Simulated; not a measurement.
# I(V) of Ru(0001) + 1 layer Ir(111) / 4.0 Å vacuum / Ru(0001)

Wanted: I(V), the biased transmission and the potential profile of Ru(0001) + 1 layer Ir(111) / 4.0 Å vacuum / Ru(0001).

Main program and level: unnamed code; plane-wave DFT, PBE, PAW files; density and current solved under bias between two reservoirs (Landauer), atoms on ideal sites; PAW set soft_1.

### Step 1. The starting structure

The cell holds 25 atoms: 24 Ru and 1 Ir. Cell: a = 2.706 Å, b = 2.706 Å, c = 67.287 Å, α = 90.0°, β = 90.0°, γ = 120.0°. It derives from Ru and Ir. Regions: left lead, 13 atoms (12 Ru and 1 Ir); right lead, 12 atoms (12 Ru). Vacuum lies along c.

### Step 2. The bias sweep

The density is solved on a 8×8 mesh with one point along the slab's normal, since vacuum closes the cell; the transmission takes a finer 18×18 mesh, because tunnelling weighs small parts of the zone. The current is taken at 300 K, and the energy step of 0.036 eV resolves that Fermi function; the density is filled with the wider smearing of 0.1 eV, which the coarser mesh needs. The outer part of each lead acts as a reservoir. Both signs of the bias are run because the two electrodes differ.

Contents of input.yaml:

```yaml
crystal:
  lattice:
    - [2.7058, 0.0, 0.0]
    - [-1.3529, 2.3432915376, 0.0]
    - [0.0, 0.0, 67.2871537296]
  atoms:
    - { symbol: Ru, position: [0.3333333333, 0.6666666667, 0.1040317447] }
    - { symbol: Ru, position: [0.6666666667, 0.3333333333, 0.1358498538] }
    - { symbol: Ru, position: [0.3333333333, 0.6666666667, 0.167667963] }
    - { symbol: Ru, position: [0.6666666667, 0.3333333333, 0.1994860721] }
    - { symbol: Ru, position: [0.3333333333, 0.6666666667, 0.2313041812] }
    - { symbol: Ru, position: [0.6666666667, 0.3333333333, 0.2631222903] }
    - { symbol: Ru, position: [0.3333333333, 0.6666666667, 0.2949403995] }
    - { symbol: Ru, position: [0.6666666667, 0.3333333333, 0.3267585086] }
    - { symbol: Ru, position: [0.3333333333, 0.6666666667, 0.3585766177] }
    - { symbol: Ru, position: [0.6666666667, 0.3333333333, 0.3903947268] }
    - { symbol: Ru, position: [0.3333333333, 0.6666666667, 0.422212836] }
    - { symbol: Ru, position: [0.6666666667, 0.3333333333, 0.4540309451] }
    - { symbol: Ir, position: [0.0, 0.0, 0.4865223436] }
    - { symbol: Ru, position: [0.3333333333, 0.6666666667, 0.5459690549] }
    - { symbol: Ru, position: [0.6666666667, 0.3333333333, 0.577787164] }
    - { symbol: Ru, position: [0.3333333333, 0.6666666667, 0.6096052732] }
    - { symbol: Ru, position: [0.6666666667, 0.3333333333, 0.6414233823] }
    - { symbol: Ru, position: [0.3333333333, 0.6666666667, 0.6732414914] }
    - { symbol: Ru, position: [0.6666666667, 0.3333333333, 0.7050596005] }
    - { symbol: Ru, position: [0.3333333333, 0.6666666667, 0.7368777097] }
    - { symbol: Ru, position: [0.6666666667, 0.3333333333, 0.7686958188] }
    - { symbol: Ru, position: [0.3333333333, 0.6666666667, 0.8005139279] }
    - { symbol: Ru, position: [0.6666666667, 0.3333333333, 0.832332037] }
    - { symbol: Ru, position: [0.3333333333, 0.6666666667, 0.8641501462] }
    - { symbol: Ru, position: [0.6666666667, 0.3333333333, 0.8959682553] }
kpoints:
  mp_grid: { grid: [8, 8, 1] }
hamiltonian:
  xc: pbe
  pseudopotentials: { kind: paw, paw: { folder: soft_1 } }
scf:
  occupations: { method: fermi_dirac, width: 0.1 }
  max_iter: 80
output:
  current_voltage:
    leads: [[5, 7], [18, 20]]
    bias: [0.5, -0.5, 1.0, -1.0]
    kmesh: [18, 18]
    de: 0.036
    electrode_ends: [12, 13]
  write_potential: true
  write_density: true
  volumetric_format: npy
  elf: true
```

On the command line:

```sh
$ dft run input.yaml --threads 4 --pin off --max-ram 15360MiB --backend cpu --events-out ev --progress --plain --runs-dir out
```

Numbers of over 12 decimals in the logs are rounded to 6 here.

Log:

```text
Engine: dft, aarch64-unknown-linux-gnu
Pseudopotentials: kind: paw
Pseudopotential: Ru, paw, valence charge 16, recommended cutoff 420 eV (normal), soft_1/Ru.paw
Pseudopotential: Ir, paw, valence charge 17, recommended cutoff 420 eV (normal), soft_1/Ir.paw
Functional definition: PBE
  parameter kappa = 0.804
  parameter beta = 0.066725
  exchange = pbe_x(kappa = kappa, mu = beta*pi^2/3)
  correlation = pbe_c(beta = beta)
Crystal: 25 atoms, lattice volume = 426.633 Å³
Basis set: ecut = 420 eV, 8415 PW (Γ)
Bands: 241, of which v1, the nominal top of the filled ones, is band 201 counted from 1 (200 counted from 0)
Symmetry: 6 space group operations
Space group: P3m1 (ITA 156), of the structure as read, at distance tolerance 7.5e-5 Å
k-points: 10 of 64 (time reversal used)
Non-local potential: Ru, projectors of the file, l = 0: 3, l = 1: 2, l = 2: 2, l = 3: 1
Non-local potential: Ir, projectors of the file, l = 0: 3, l = 1: 2, l = 2: 2, l = 3: 1
PAW form: soft (Blöchl's): semilocal exchange-correlation on the pseudo side does not see the compensation charge
PAW one-centre angular grid: Ru, 590 points (default); XC on 64 Gauss nodes
PAW one-centre angular grid: Ir, 590 points (default); XC on 64 Gauss nodes
Initial wavefunctions: pseudopotential atomic-orbital guess
Functional: x = pbe(κ = 0.804, μ = 0.219515), c = pbe(β = 0.066725)
SCF iter   1: F=—  HF=-153038.935873 eV  |F-HF|=—  |Δ(HF+E_count)|=         —  Δρ=1.09e-1  dr2=1.20e2  ethr=3.10e-3  ⟨swp⟩=7.0  Hψ=8987  notcnv=0  defer=11
preconditioner: auto → LDOS  [metal: Δε(μ)=0.013 eV  Ē_g=5.316 eV  σ=0.100 eV  W_gap=0.03  n_scr=98 (ndim 8)  ℏωp=25.5 eV  f_vac=0.174  D(μ)=18.60/eV (n_scr^D=162)  β→1.0]
SCF iter   2: F=—  HF=-153040.550537 eV  |F-HF|=—  |Δ(HF+E_count)|=    1.61e0  Δρ=1.13e-1  dr2=1.01e2  ethr=3.10e-3  ⟨swp⟩=3.6  Hψ=6558  notcnv=0  defer=23
SCF iter   3: F=—  HF=-153023.246459 eV  |F-HF|=—  |Δ(HF+E_count)|=    1.73e1  Δρ=7.07e-3  dr2=9.62e-1  ethr=3.10e-3  ⟨swp⟩=2.6  Hψ=5503  notcnv=0  defer=30
SCF iter   4: F=—  HF=-153023.190115 eV  |F-HF|=—  |Δ(HF+E_count)|=   5.63e-2  Δρ=2.12e-3  dr2=4.67e-2  ethr=2.40e-4  ⟨swp⟩=2.0  Hψ=3761  notcnv=0  defer=30
SCF iter   5: F=—  HF=-153023.185844 eV  |F-HF|=—  |Δ(HF+E_count)|=   4.27e-3  Δρ=8.51e-4  dr2=7.94e-3  ethr=1.16e-5  ⟨swp⟩=2.9  Hψ=4288  notcnv=0  defer=30
SCF iter   6: F=—  HF=-153023.185157 eV  |F-HF|=—  |Δ(HF+E_count)|=   6.87e-4  Δρ=3.50e-4  dr2=9.95e-4  ethr=1.98e-6  ⟨swp⟩=2.6  Hψ=3979  notcnv=0  defer=30
SCF iter   7: F=—  HF=-153023.185365 eV  |F-HF|=—  |Δ(HF+E_count)|=   2.08e-4  Δρ=1.30e-4  dr2=3.67e-4  ethr=2.48e-7  ⟨swp⟩=2.2  Hψ=3657  notcnv=0  defer=30
SCF iter   8: F=—  HF=-153023.185397 eV  |F-HF|=—  |Δ(HF+E_count)|=   3.22e-5  Δρ=7.79e-5  dr2=8.87e-5  ethr=9.15e-8  ⟨swp⟩=2.3  Hψ=3497  notcnv=0  defer=30
SCF iter   9: F=—  HF=-153023.185803 eV  |F-HF|=—  |Δ(HF+E_count)|=   4.06e-4  Δρ=2.21e-5  dr2=3.17e-6  ethr=2.21e-8  ⟨swp⟩=3.0  Hψ=4279  notcnv=0  defer=30
SCF iter  10: F=—  HF=-153023.185804 eV  |F-HF|=—  |Δ(HF+E_count)|=   8.58e-7  Δρ=1.05e-5  dr2=8.99e-7  ethr=7.90e-10  ⟨swp⟩=2.9  Hψ=4216  notcnv=0  defer=30
SCF iter  11: F=—  HF=-153023.185805 eV  |F-HF|=—  |Δ(HF+E_count)|=   3.23e-7  Δρ=6.02e-6  dr2=4.25e-7  ethr=2.24e-10  ⟨swp⟩=2.7  Hψ=3563  notcnv=0  defer=30
SCF iter  12: F=-153023.185805 eV  HF=-153023.185805 eV  |F-HF|=4.23e-8  |Δ(HF+E_count)|=   5.70e-8  Δρ=1.79e-6  dr2=5.78e-8  ethr=2.49e-11  ⟨swp⟩=7.1  Hψ=8267  notcnv=0
SCF 1 converged in 12 iterations: F = -153023.185805 eV  dr2 = 5.78e-8
  greatest PAW one-centre occupation: 1.000 electrons in one spin orbital (limit 2), on the Ir atom at site 12 (counted from 0), in its partial waves of l = 0
bias +0 V, iteration  1: dr2 2.64e-1 eV, mean Fermi level 17.6341 eV
bias +0 V, iteration  2: dr2 9.23e-3 eV, mean Fermi level 17.6362 eV
bias +0 V, iteration  3: dr2 1.93e-3 eV, mean Fermi level 17.6365 eV
bias +0 V, iteration  4: dr2 2.50e-4 eV, mean Fermi level 17.6371 eV
bias +0 V, iteration  5: dr2 1.06e-5 eV, mean Fermi level 17.6374 eV
bias +0 V, iteration  6: dr2 9.07e-7 eV, mean Fermi level 17.6374 eV
bias +0 V, iteration  7: dr2 9.07e-8 eV, mean Fermi level 17.6374 eV
bias +0.5 V, iteration  1: dr2 5.38e2 eV, mean Fermi level 17.6600 eV
bias +0.5 V, iteration  2: dr2 1.11e2 eV, mean Fermi level 17.6439 eV
bias +0.5 V, iteration  3: dr2 8.78e-1 eV, mean Fermi level 17.6333 eV
bias +0.5 V, iteration  4: dr2 1.44e-2 eV, mean Fermi level 17.6330 eV
bias +0.5 V, iteration  5: dr2 2.51e-3 eV, mean Fermi level 17.6333 eV
bias +0.5 V, iteration  6: dr2 3.78e-4 eV, mean Fermi level 17.6332 eV
bias +0.5 V, iteration  7: dr2 3.18e-5 eV, mean Fermi level 17.6331 eV
bias +0.5 V, iteration  8: dr2 7.12e-6 eV, mean Fermi level 17.6331 eV
bias +0.5 V, iteration  9: dr2 1.21e-6 eV, mean Fermi level 17.6331 eV
bias +0.5 V, iteration 10: dr2 2.54e-7 eV, mean Fermi level 17.6331 eV
bias +0.5 V, iteration 11: dr2 1.73e-8 eV, mean Fermi level 17.6331 eV
bias -0.5 V, iteration  1: dr2 2.01e0 eV, mean Fermi level 17.6429 eV
bias -0.5 V, iteration  2: dr2 2.30e-1 eV, mean Fermi level 17.6448 eV
bias -0.5 V, iteration  3: dr2 7.74e-3 eV, mean Fermi level 17.6447 eV
bias -0.5 V, iteration  4: dr2 4.79e-4 eV, mean Fermi level 17.6450 eV
bias -0.5 V, iteration  5: dr2 9.09e-5 eV, mean Fermi level 17.6448 eV
bias -0.5 V, iteration  6: dr2 2.44e-6 eV, mean Fermi level 17.6448 eV
[...]
bias -1 V, iteration  3: dr2 3.03e-2 eV, mean Fermi level 17.6676 eV
bias -1 V, iteration  4: dr2 2.69e-3 eV, mean Fermi level 17.6686 eV
bias -1 V, iteration  5: dr2 6.31e-4 eV, mean Fermi level 17.6677 eV
bias -1 V, iteration  6: dr2 1.04e-4 eV, mean Fermi level 17.6678 eV
bias -1 V, iteration  7: dr2 2.42e-5 eV, mean Fermi level 17.6679 eV
bias -1 V, iteration  8: dr2 1.89e-6 eV, mean Fermi level 17.6679 eV
bias -1 V, iteration  9: dr2 2.73e-7 eV, mean Fermi level 17.6679 eV
bias -1 V, iteration 10: dr2 3.84e-8 eV, mean Fermi level 17.6679 eV
transmission: 178 of 1776 steps passed
transmission: 356 of 1776 steps passed
[...]
transmission: 1776 of 1776 steps passed
WARN: The output density's exchange-correlation potential varies sharply where the density is thin. Do not read a vacuum level from v_tot or v_xc, or from such a field of the output density. On a cell that repeats whose density bears no net charge and no dipole along the vacuum's axis use v_es (v_loc + v_h of the components); under efield.dipole_correction with no amplitude use v_es + v_field, which holds any externa [...]
SCF converged after 12 iterations
Free energy (F): -153023.185805 eV
Harris-Foulkes:  -153023.185805 eV  (|F-HF|=4.23e-8)
Internal energy: -153022.462928 eV  (E = F + TS)
E sigma→0 (E₀):  -153022.824366 eV
Entropy (-TS):   -0.722877 eV (-28.915 meV/atom)
Fermi energy:    17.628091 eV
--- Per-component energies (eV) ---
  E_band       = -3713.923244
  E_kinetic    = 11575.067257
  E_local      = -734546.929565  (includes V_loc(G=0)·N_el)
  E_nonlocal   = 10094.960593
  E_hartree    = 360859.642821
  E_xc         = -4305.567886
  E_vxc        = -5409.794181  (∫ρ·V_xc dr)
  E_paw        = -93301.982662  (= ΣΔE_a)
  E_vpaw       = -7146.474897  (= ΣTr[D̂ρ^β])
  E_aug_tail   = 0.015360  (compensation charges beyond the density's cutoff)
  E_ewald      = 296602.331155
  E_smearing   = -0.722877  (= −TS)
  E_closure    = -0.000000  (closes the sum)
  Σ components = -153023.185805   (vs F -153023.185805, Δ=0.00e0)
--- Band table (eV; the first three rows and the last of 10) ---
  k-point 0: bands = [... 197 lower, 16.6196, 16.6196, 16.6267, 16.6267, 16.7899, 16.9397, 16.9397, 16.9618, ... 36 higher]
  k-point 1: bands = [... 197 lower, 16.2110, 16.2166, 16.2616, 16.2897, 16.4661, 16.5186, 16.6320, 16.6347, ... 36 higher]
  k-point 2: bands = [... 197 lower, 16.8555, 16.9114, 16.9358, 17.0116, 17.0190, 17.0708, 17.1453, 17.1769, ... 36 higher]
  k-point 9: bands = [... 197 lower, 18.2799, 18.2996, 18.3036, 18.5468, 18.5492, 18.5730, 18.5842, 18.6163, ... 36 higher]
--- Current–voltage curve ---
  leads      : [5, 7] from 7.00 to 30.55 and [18, 20] from 36.74 to 60.29 Å, reservoirs outside 21.99 and 45.30
  electrodes : end at 32.74 and 36.74 Å
  density    : 445 bands, filled at a thermal energy of 1.000e-1 eV; current at 300 K
  bias (V)   current (A)   every other point   every other energy   edges, levels   drop (V)   electrons moved   misfit (meV)   iterations
        +0      0.0000e0            0.0000e0             0.0000e0        0.0000e0     +0.000            0.00e0           65.9   7
      +0.5     8.9686e-6           9.0158e-6            9.0057e-6       1.5537e-7     +0.374           3.83e-3           44.9   11
      -0.5    -9.1711e-6          -9.1975e-6           -9.1551e-6       4.1944e-8     -0.405          -5.89e-3           69.8   9
        +1     1.5685e-5           1.6078e-5            1.5690e-5       4.0585e-7     +0.805           1.02e-2           57.4   10
        -1    -1.6146e-5          -1.6087e-5           -1.6126e-5       5.8267e-8     -0.754          -6.36e-3          108.1   10
  At 0 V the conductance is 1.9604e-5 S, 3.0919e14 S/m².
```

It took 21 min on 4 threads of Arm Neoverse V1, shared host; peak memory 5 GiB.

Numbers from this step:

* free energy: -153023.1858 eV
* energy at zero smearing: -153022.8244 eV
* Fermi energy: 17.63 eV
* conductance at 0 V: 3.09e14 S/m²
* conductance at 0 V per cell: 0.2530 G₀
* current at 0.5 V: 8.97e-6 A
* voltage drop at 0.5 V: 0.3744 V
* current at -0.5 V: -9.17e-6 A
* voltage drop at -0.5 V: -0.4049 V
* current at 1 V: 1.57e-5 A
* voltage drop at 1 V: 0.8052 V
* current at -1 V: -1.61e-5 A
* voltage drop at -1 V: -0.7537 V
* cell area: 6.340 Å²
* I/V at the lowest positive bias, per cell: 0.2315 G₀

Cell area 6.340 Å². Table of current through one cell, I by bias:

```
bias (V)  current through one cell, I (μA)
  -1.000                             -16.1
  -0.500                             -9.17
   0.000                                 0
   0.500                              8.97
   1.000                              15.7
```

Curves for up to five of the biases; the window between the two Fermi levels is ±V/2. Table of transmission per spin, zone mean by energy, zero at the mean Fermi level; read off at these points:

```
energy (eV)    0 V  0.5 V  -0.5 V     1 V   -1 V
     -0.792      -      -       -   0.140  0.163
     -0.720      -      -       -  0.0886  0.158
     -0.648      -      -       -   0.136  0.146
     -0.612      -      -       -   0.170  0.150
     -0.540      -  0.176   0.173   0.176  0.177
     -0.468      -  0.228   0.214   0.219  0.172
     -0.396      -  0.264   0.251   0.197  0.176
     -0.360      -  0.256   0.245   0.169  0.207
     -0.288  0.212  0.218   0.228   0.207  0.253
     -0.216  0.233  0.245   0.231   0.187  0.236
     -0.144  0.261  0.221   0.227   0.206  0.228
     -0.108  0.265  0.221   0.216   0.198  0.248
     -0.072  0.277  0.219   0.255   0.216  0.218
     -0.036  0.251  0.239   0.208   0.211  0.204
      0.000  0.241  0.210   0.204   0.200  0.215
      0.036  0.260  0.245   0.250   0.238  0.197
      0.108  0.251  0.227   0.252   0.273  0.188
      0.144  0.291  0.243   0.263   0.213  0.204
      0.216  0.236  0.230   0.253   0.201  0.207
      0.288  0.248  0.296   0.249   0.166  0.222
      0.360      -  0.273   0.225   0.148  0.188
      0.396      -  0.247   0.206   0.176  0.199
      0.468      -  0.210   0.163   0.231  0.207
      0.540      -  0.193   0.159   0.245  0.173
      0.612      -      -       -   0.224  0.194
      0.648      -      -       -   0.228  0.212
      0.720      -      -       -   0.229  0.205
      0.792      -      -       -   0.221  0.188
```

Table of open channels of the leads at 0 V, zone mean by energy, zero at the Fermi level:

```
energy (eV)  channels left  channels right
     -0.288           1.34            1.34
     -0.252           1.34            1.34
     -0.216           1.38            1.38
     -0.180           1.40            1.41
     -0.144           1.38            1.52
     -0.108           1.49            1.45
     -0.072           1.45            1.45
     -0.036           1.43            1.43
      0.000           1.40            1.41
      0.036           1.41            1.41
      0.072           1.41            1.41
      0.108           1.41            1.41
      0.144           1.40            1.40
      0.180           1.28            1.28
      0.216           1.28            1.30
      0.252           1.30            1.30
      0.288           1.30            1.27
```

Hartree potential energy less that at 0 V, planar mean against z:

```
z (Å)  0.5 V (eV)  -0.5 V (eV)  1 V (eV)  -1 V (eV)
  0.0    -0.00671      0.00605  -0.00821     0.0303
  2.5       0.115       -0.115     0.232     -0.211
  5.0       0.228       -0.227     0.458     -0.434
  7.5       0.245       -0.242     0.492     -0.469
 10.0       0.243       -0.241     0.490     -0.466
 12.5       0.237       -0.235     0.480     -0.454
 15.0       0.225       -0.224     0.460     -0.435
 17.5       0.213       -0.218     0.440     -0.422
 20.0       0.197       -0.210     0.417     -0.404
 22.5       0.176       -0.202     0.382     -0.387
 25.0       0.157       -0.192     0.355     -0.365
 27.5       0.153       -0.179     0.329     -0.341
 30.0       0.150       -0.180     0.325     -0.310
 32.5       0.148       -0.184     0.311     -0.337
 35.0     0.00106       0.0690   -0.0627     0.0102
 37.5      -0.152        0.199    -0.347      0.316
 40.0      -0.147        0.192    -0.343      0.286
 42.5      -0.184        0.198    -0.394      0.332
 45.0      -0.204        0.203    -0.429      0.369
 47.5      -0.217        0.218    -0.448      0.425
 50.0      -0.223        0.224    -0.458      0.454
 52.5      -0.237        0.239    -0.479      0.494
 55.0      -0.247        0.250    -0.494      0.516
 57.5      -0.253        0.256    -0.505      0.528
 60.0      -0.254        0.257    -0.506      0.528
 62.5      -0.231        0.233    -0.455      0.483
 65.0      -0.118        0.117    -0.228      0.251
```

ELF in the ca plane at fractional y = 0.333, with atoms of Ru within 0.2 Å of it. It is the smooth field of the valence electrons, not physical close to the nuclei.

Ten even steps from '0' (0.08) to '9' (0.60), each cell a mean:
```
33334378853433334479743434443100123333334797
43343599973443343699972444443100134433437999
44443698983444443798972345543100145544437989
43343599973433343699962444443100134433436999
34334367743334334467633434443100123443333676
46533334333346533334334456543100013565333343
46632433343256533443334466642100013675334333
35533334433345433334324455543100012554343343
```
Columns run along c (16.0 Å, from fractional 0.35 to 0.59 of the cell), rows up along a (2.7 Å). Atoms in or near the plane, at fractional coordinates: Ru at (0.39, 0.67), Ru at (0.45, 0.67), Ru at (0.58, 0.67).

Electrostatic potential energy in the ca plane at fractional y = 0.333, with atoms of Ru within 0.2 Å of it. With pseudopotentials it is smooth inside the atoms' cores, unlike the true potential.

Ten even steps from '0' (-74 eV) to '9' (22 eV), each cell a mean:
```
98899853479998899753479988899999999988997434
99999620148999998510158999999999999999985101
99999610038999998500048999999999999999984000
99999720158999999620158999999999999999985101
88899865579988899865689988899999999888998646
76789988899876789988899876789999998767899888
76689999999875689999999865689999998766899999
87789988899977789988899876789999999777899888
```
Columns run along c (16.0 Å, from fractional 0.35 to 0.59 of the cell; values clipped at the 3rd and 97th percentile), rows up along a (2.7 Å). Atoms in or near the plane, at fractional coordinates: Ru at (0.39, 0.67), Ru at (0.45, 0.67), Ru at (0.58, 0.67).

Valence density in the ca plane at fractional y = 0.333, with atoms of Ru within 0.2 Å of it. It is the smooth field of the valence electrons, not physical close to the nuclei.

Ten even steps from '0' (0 e/Å³) to '9' (11 e/Å³), each cell a mean:
```
00000023210000000023200000000000000000000232
00000147620000000158610000000000000000002585
00000169830000000279720000000000000000002797
00000147520000000157510000000000000000001575
00000012100000000012100000000000000000000121
01100000000001100000000011100000000011000000
01100000000011100000000011100000000111000000
01000000000001000000000001100000000010000000
```
Columns run along c (16.0 Å, from fractional 0.35 to 0.59 of the cell), rows up along a (2.7 Å). Atoms in or near the plane, at fractional coordinates: Ru at (0.39, 0.67), Ru at (0.45, 0.67), Ru at (0.58, 0.67).

The biased cycles converged, and the potential of a lead differs from one period to the next by at most 108 meV, more than the few hundredths of an eV wanted.

By hand: at 1 V the transmission averages 0.203 per spin between −V/2 and V/2, so I ≈ G0 T V = 7.748×10⁻⁵ S × 0.203 × 1 V = 1.6e-5 A, against 1.6e-5 A from the program's sum.

### Step 3. Slope of the curve

This step: plane-wave DFT, PBE, PAW files; density and current solved under bias between two reservoirs (Landauer), differences of the sweep; PAW set soft_1.

Table of dI/dV by differences by bias:

```
bias (V)  dI/dV by differences (G0 a cell)
  -0.750                             0.180
  -0.250                             0.237
   0.250                             0.232
   0.750                             0.173
```

Rectification, by row:

```
|V| (V)  I(+V) / |I(-V)|
    0.5           0.9779
      1           0.9714
```

### Step 4. What came out

| Item | Value |
| --- | --- |
| conductance at 0 V | 3.1e14 S/m² |
| current density at -1 V | -2.55e14 A/m² |
| current density at -0.5 V | -1.45e14 A/m² |
| current density at 0.5 V | 1.41e14 A/m² |
| current density at 1 V | 2.47e14 A/m² |
| voltage drop at 1 V | 0.805 V |

**Reading.** The junction passes 2.5e14 A/m² at 1 V and has a conductance of 3.1e14 S/m² at 0 V. With 0.25 G0 per surface cell the junction lies between tunnelling and contact. 80.5 % of the bias falls between the cuts in the two leads at 1 V, the rest at the reservoirs. From 0.5 to 1 V in size, I/V changes by a factor of 0.87 on the positive branch (near linear) and 0.88 on the negative one (near linear). At ±1 V the two directions differ by 2.9 % (0.052 % on the half mesh), too little to show a rectification. The leads' potential fails to repeat by up to 108 meV, more than the few hundredths of an eV wanted. On every other k-point the current differs by up to 2.5 % (at 1 V), a sign, though no proof, that the mesh serves. Spin-orbit coupling is left out, which matters for Ir. Ir(111) is compressed by 0.33 % in plane to fit Ru(0001).

[Logs are printed without paths, hosts, clocks, repeated set-up lines and the standing remarks that a program may print on its own settings, such as how far it seeks lower states.]

[Hosts, paths, dates, database ids (printed as entryN), source tags and the programs' standing remarks are cut or masked in the printed files.]
